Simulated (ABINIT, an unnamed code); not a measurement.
# Calculated records

Some values are withheld and marked by numbers in brackets.

### Si3Pb (Pm-3m): zone-centre phonons

It takes space group Pm-3m (No. 221, cubic). The conventional cell has a = 4.266 Å, b = 4.266 Å, c = 4.266 Å, α = 90.00°, β = 90.00°, γ = 90.00°. Nearest to Pb lie 12 Si at 3.02 Å. Nearest to Si lie 4 Pb at 3.02 Å and 8 Si at 3.02 Å. Farther neighbours are not listed.

```xyz
4
Lattice="4.2656 0.0000 0.0000 0.0000 4.2656 0.0000 0.0000 0.0000 4.2656" Properties=species:S:1:pos:R:3 pbc="T T T"
Pb    0.0000    0.0000    0.0000
Si    0.0000    2.1328    2.1328
Si    2.1328    0.0000    2.1328
Si    2.1328    2.1328    0.0000
```

```yaml
method: DFT PBEsol, scalar-relativistic, plane waves, PseudoDojo norm-conserving pseudopotentials
program: ABINIT 10.8.3
settings_of_one_run: cutoff 25.5 Ha, 6×6×6 k-mesh, nonlocal form spherical harmonics, fermi-dirac occupations, smearing width 0.01 Ha, q point (0, 0, 0), tolvrs 1.00e-10
notes: The structure was built from a prototype and need not be the compound’s stable phase. Spin-orbit coupling is left out, which can matter for the heavy elements here. In a metal the frequencies hang on the k mesh and the smearing, most of all near Kohn anomalies.
space_group_after_relaxation: Pm-3m
volume_per_atom: 19.4 Å³
highest_optical_zone_centre_mode_no_lo_to_term: [2]
lowest_optical_zone_centre_mode: [1]
imaginary_optical_modes_at_the_zone_centre_no_q_mesh_in_this_session: yes
```

**Question.** What are the withheld values?

[1] lowest optical zone-centre mode (Si3Pb): -185.4 cm⁻¹. At the PBEsol level the optical modes of Si3Pb (Pm-3m) at the zone centre run from 185i to 173 cm⁻¹, so the structure is a saddle point, with 6 modes beyond 10i cm⁻¹ there.
[2] highest optical zone-centre mode (no LO-TO term) (Si3Pb): 173.1 cm⁻¹. At the PBEsol level the optical modes of Si3Pb (Pm-3m) at the zone centre run from 185i to 173 cm⁻¹, so the structure is a saddle point, with 6 modes beyond 10i cm⁻¹ there.

Wall times in the study that this comes from, which may hold more runs than are used here (PBEsol, Si3Pb, 4 atoms), on shared hosts:

| program | run | k-mesh | cutoff | hardware | wall time |
| --- | --- | --- | --- | --- | --- |
| unnamed code | SCF | 4×4×4 | 693.9 eV | 4 threads of Intel Xeon at 2.70GHz | 0.71 s |
| unnamed code | cell relaxation | 8×8×8 | 693.9 eV | 4 threads of Intel Xeon at 2.70GHz | 17 s |

Each time is that of one step. Some steps read the files of earlier runs, which need not all be listed here.

[Host names and launcher messages were left out of these logs when they were recorded.]

[Logs are printed without paths, hosts, clocks, repeated set-up lines and the standing remarks that a program may print on its own settings, such as how far it seeks lower states.]

[Hosts, paths, dates, database ids (printed as entryN), source tags and the programs' standing remarks are cut or masked in the printed files.]
